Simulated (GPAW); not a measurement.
# As K-edge XANES of zinc-blende (AlAs)₁₋ₓ(InAs)ₓ at x = 0.75, part 3 of 3

Aim: the As K edge in zinc-blende (AlAs)₁₋ₓ(InAs)ₓ at x = 0.75, one member of a composition series.

GPAW 26.7.0; X-ray absorption from dipole matrix elements to empty bands, plane-wave PAW LDA.

So far. Step 5 (Spectrum with XCH, As atom 2): Main maxima below 27 eV (height): 3.4 eV (1.50), 12.0 eV (0.85) and 22.0 eV (0.95). A K edge sees empty p states on the absorber. Step 5 (Spectrum with XCH, As atom 2): The energy difference (zero at 11880 eV) isn't read as a photon energy: for so heavy an absorber the terms left out (the hole's spin, the functional's error) amount to tens of eV or more.

### Step 7. Spectrum with XCH, Al atom 7

The holes are 8.4 Å apart. The excited electron is kept in the cell, where it fills the lowest empty states and screens the hole. After the field has converged, empty bands are computed with the density fixed and the dipole matrix elements are summed.

The absorber has 2 As at 2.48 Å and 2 As at 2.51 Å (tetrahedral).

Input file xas.py:

```python
import numpy as np
from ase import Atoms
from ase.parallel import parprint, paropen
from gpaw import GPAW, PW, FermiDirac, Mixer, MixerDif, setup_paths
from gpaw.test import gen
setup_paths.insert(0, '.')
gen('Al', name='fch1s', xcname='LDA', corehole=(1, 0, 1), write_xml=True)
from gpaw.mpi import world
world.barrier()

atoms = Atoms('InAsInAsAlAsAlAsInAsInAsInAsInAs',
    cell=[[0, 5.95875, 5.95875],
     [5.95875, 0, 5.95875],
     [5.95875, 5.95875, 0]],
    scaled_positions=[[0.9994787, 0.0008958, 0.9991255],
     [0.1183648, 0.1421959, 0.1187663],
     [0.0020633, 0.9985283, 0.498349],
     [0.1189245, 0.1402033, 0.6196304],
     [0.9996947, 0.5028379, 0.9981337],
     [0.1147535, 0.6171806, 0.1338377],
     [0.9988175, 0.5006532, 0.4990955],
     [0.1157341, 0.6152997, 0.6330693],
     [0.4972523, 0.9992349, 0.0013664],
     [0.6228653, 0.124613, 0.1262485],
     [0.4983906, 0.0010138, 0.5018067],
     [0.6252906, 0.1252189, 0.6257005],
     [0.4984555, 0.5004173, 0.0014567],
     [0.6391397, 0.6205151, 0.1205885],
     [0.4995844, 0.5015844, 0.5006855],
     [0.6383433, 0.6216672, 0.6211648]],
    pbc=True)
atoms.calc = calc = GPAW(legacy_gpaw=True, mode=PW(400, force_complex_dtype=True), xc='LDA', setups={6: 'fch1s'},
    kpts={'size': (3, 3, 3), 'gamma': True}, occupations=FermiDirac(0.1),
    charge=-1, mixer=Mixer(0.1, 5, 50), maxiter=150,
    convergence={'density': 0.0001, 'eigenstates': 1e-6}, txt='scf.txt')
energy = atoms.get_potential_energy() + calc.get_reference_energy()
ef = calc.get_fermi_level()
out = dict(energy=energy, fermi=ef, forces=atoms.get_forces().tolist())
parprint(f'all-electron energy {energy:.4f} eV, Fermi level {ef:.4f} eV')
ev = np.array([[calc.get_eigenvalues(k, s) for k in range(len(calc.get_ibz_k_points()))] for s in range(calc.get_number_of_spins())])
out['homo'], out['lumo'], out['counts'] = ev[ev < ef].max(), ev[ev > ef].min(), sorted(set((ev < ef).sum((0, 2)).tolist()))
out['filled'] = (ev[:, 0] < ef).sum(1).tolist()

from ase.units import Ha
from gpaw.xas import dipole_matrix_elements
nb = int(calc.get_number_of_electrons() / 2) + 216
top, nb = nb, nb + 8 + nb // 12
nscf = calc.fixed_density(kpts={'size': (4, 4, 4), 'gamma': True}, nbands=nb,
    convergence={'bands': top, 'eigenstates': 5e-3}, maxiter=60, txt='nscf.txt')
cell = atoms.cell.array
ops = [cell.T @ U.T @ np.linalg.inv(cell.T) for U in nscf.wfs.kd.symmetry.op_scc]
E = np.arange(-6, 30, 0.1)
fwhm = np.interp(E, [4, 25], [0.9, 3.5])
Y, X, zero, highest = 0, 0, 1e9, 1e9
for spin in range(nscf.get_number_of_spins()):
    wfs = nscf.wfs
    mine = wfs.bd.get_slice()  # this rank's bands
    A = dipole_matrix_elements(wfs.setups[6])
    eps = np.zeros((wfs.kd.nibzkpts, nb))
    d = np.zeros((3, A.shape[1], wfs.kd.nibzkpts, nb), complex)
    for kpt in wfs.kpt_u:
        if kpt.s == spin and 6 in kpt.P_ani:
            eps[kpt.k, mine] = kpt.eps_n * Ha
            d[:, :, kpt.k, mine] = (kpt.weight * wfs.nspins / 2) ** 0.5 * np.inner(A, kpt.P_ani[6])
    world.sum(eps)
    world.sum(d)
    T = np.einsum('amkn,bmkn->abkn', d, d.conj()).real
    T = sum(np.einsum('ai,ijkn,bj->abkn', R, T, R) for R in ops) / len(ops)
    empty = eps > ef
    zero, highest = min(zero, eps[empty].min()), min(highest, eps[:, top - 1].min())
    lines = [(eps, T, empty)] if spin == 0 else lines + [(eps, T, empty)]
for eps, T, empty in lines:
    f = np.einsum('aakn->akn', T).reshape(3, -1)
    x = eps.ravel() - zero
    w = np.interp(x, E, fwhm) / 2.35482
    g = np.exp(-0.5 * ((E[:, None] - x) / w) ** 2) / (w * (2 * np.pi) ** 0.5)
    Y = Y + (f * empty.ravel()) @ g.T
    X = X + (f * ~empty.ravel()) @ g.T
out.update(E=E.round(2).tolist(), xas=Y.tolist(), xes=X.tolist(), zero=zero, valid=highest - zero, nk=len(eps), nb=nb)
for i in range(0, len(E), 10):
    parprint(f'{E[i]:7.2f}', *(f'{v:10.3e}' for v in Y[:, i]))
import json
with paropen('out.json', 'w') as f:
    json.dump(out, f)
```

Run with:

```bash
$ OMP_NUM_THREADS=1 mpirun -n 4 gpaw python xas.py
```

Numbers of over 12 decimals in the logs are rounded to 6 here.

The program printed:

```text
Input parameters:
  charge: -1
  convergence: {density: 0.0001,
                eigenstates: 1e-06}
  kpts: {gamma: True,
         size: (3, 3, 3)}
  maxiter: 150
  mixer: {backend: pulay,
          beta: 0.1,
          method: separate,
          nmaxold: 5,
          weight: 50}
  mode: {ecut: 400.0,
         force_complex_dtype: True,
         name: pw}
  occupations: {fixmagmom: False,
[...]
*p    :     0.562239
*d    :     0.000000
--------------------------------

Diagonalizing with gridspacing h=0.050

state   all-electron     PAW
-------------------------------
3s:      -0.683483    -0.683641
3p:      -0.437761    -0.437937
*d:                   -0.137096
*f:                   -0.021062
-------------------------------
all-electron energy -1462032.6715 eV, Fermi level 5.4105 eV
[...]
28.00  5.321e-06  5.320e-06  5.354e-06
  29.00  5.209e-06  5.214e-06  5.189e-06
[key lines of the parts left out:]
Converged after 15 iterations.
Dipole moment: (-23.746978, -28.146533, -25.926990) |e|*Ang
Free energy:    -83.888202
Fermi level: 5.41054
```

The job ended after 6.1 min (4 MPI ranks of Intel Xeon Platinum 8488C (Sapphire Rapids), shared host; peak memory 0.96 GiB; 24 min of CPU time).

The Al K spectrum, Al atom 7, excited-electron core hole (neutral cell) (energy from the lowest empty level; intensity scaled to a mean of 1 over the first 20 eV):

| E (eV) | isotropic | ε ∥ x | ε ∥ z |
| --- | --- | --- | --- |
| -2.00 | 0.00 | 0.00 | 0.00 |
| -1.25 | 0.00 | 0.00 | 0.00 |
| -0.50 | 0.12 | 0.10 | 0.15 |
| 0.25 | 1.06 | 0.99 | 1.17 |
| 1.00 | 1.52 | 1.45 | 1.67 |
| 1.75 | 1.21 | 1.20 | 1.23 |
| 2.50 | 2.10 | 2.10 | 2.10 |
| 3.25 | 2.15 | 2.28 | 1.89 |
| 4.00 | 1.24 | 1.26 | 1.20 |
| 4.75 | 0.94 | 0.96 | 0.92 |
| 5.50 | 1.03 | 1.02 | 1.06 |
| 6.25 | 0.89 | 0.86 | 0.93 |
| 7.00 | 0.91 | 0.90 | 0.93 |
| 7.75 | 0.99 | 1.00 | 0.97 |
| 8.50 | 1.12 | 1.14 | 1.09 |
| 9.25 | 1.25 | 1.25 | 1.25 |
| 10.00 | 1.26 | 1.25 | 1.28 |
| 10.75 | 1.07 | 1.07 | 1.06 |
| 11.50 | 0.79 | 0.79 | 0.79 |
| 12.25 | 0.59 | 0.59 | 0.60 |
| 13.00 | 0.52 | 0.53 | 0.52 |
| 13.75 | 0.56 | 0.58 | 0.53 |
| 14.50 | 0.65 | 0.67 | 0.61 |
| 15.25 | 0.72 | 0.73 | 0.69 |
| 16.00 | 0.71 | 0.71 | 0.70 |
| 16.75 | 0.67 | 0.67 | 0.67 |
| 17.50 | 0.68 | 0.68 | 0.68 |
| 18.25 | 0.73 | 0.72 | 0.73 |
| 19.00 | 0.76 | 0.75 | 0.79 |
| 19.75 | 0.78 | 0.76 | 0.82 |
| 20.50 | 0.80 | 0.78 | 0.85 |
| 21.25 | 0.83 | 0.81 | 0.86 |
| 22.00 | 0.84 | 0.83 | 0.86 |
| 22.75 | 0.83 | 0.83 | 0.84 |
| 23.50 | 0.81 | 0.80 | 0.81 |
| 24.25 | 0.79 | 0.79 | 0.78 |
| 25.00 | 0.78 | 0.79 | 0.77 |
| 25.75 | 0.77 | 0.78 | 0.76 |
| 26.50 | 0.75 | 0.76 | 0.74 |
| 27.25 | 0.72 | 0.72 | 0.71 |
| 28.00 | 0.69 | 0.69 | 0.69 |

Main maxima below 24 eV (height): 1.1 eV (1.53), 2.9 eV (2.61), 5.3 eV (1.04), 9.7 eV (1.28) and 22.1 eV (0.84). 

The total-energy difference is 1564.56 eV. One term is added: -13.88 eV, since the hole is spin-paired here and a spin-polarised one costs that much less in the free atom (computed apart). The photon energy is then 1550.68 eV. The tabulated edge of the element is 1559 eV. The functional leaves an error in such absolute values: in the free atom LDA prices this hole 7.2 eV below PBE (computed apart), and PBE is itself good to a few eV.

### Step 8. What came out

| Property | Result |
| --- | --- |
| absorber and edge | As K, atom 2 of the ground-state input (counted from 1) |
| surroundings | 1 Al at 2.48 Å and 3 In at 2.61 Å (distorted tetrahedral) |
| highest intensity below 24 eV | 3.4 eV above the zero, height 1.50 |

The As K edge of atom 2, with 1 Al at 2.48 Å and 3 In at 2.61 Å (distorted tetrahedral), has its highest intensity of the first 24 eV at 3.4 eV above the zero, 1.5 times the mean level of the first 20 eV (Gaussian full width 2.14 eV up to 4 eV, rising linearly to 3.5 eV at 25 eV). The script folds with a Gaussian, whereas the core hole's own line is a Lorentzian, so the onset is too steep and the first peak too high.

[Banner, clock and machine lines of the logs are left out without a mark of their own.]

[Logs are printed without paths, hosts, clocks, repeated set-up lines and the standing remarks that a program may print on its own settings, such as how far it seeks lower states.]

[Hosts, paths, dates, database ids (printed as entryN), source tags and the programs' standing remarks are cut or masked in the printed files.]

[Lists of maxima count a maximum above −3 eV only where it reaches 4 % of the highest in the window and stands out from its surroundings by 2 % of it (1.5 % where it reaches 55 %); shoulders and weaker maxima are passed over, and of the rest the first, up to two pre-edge ones and the few strongest are named.]
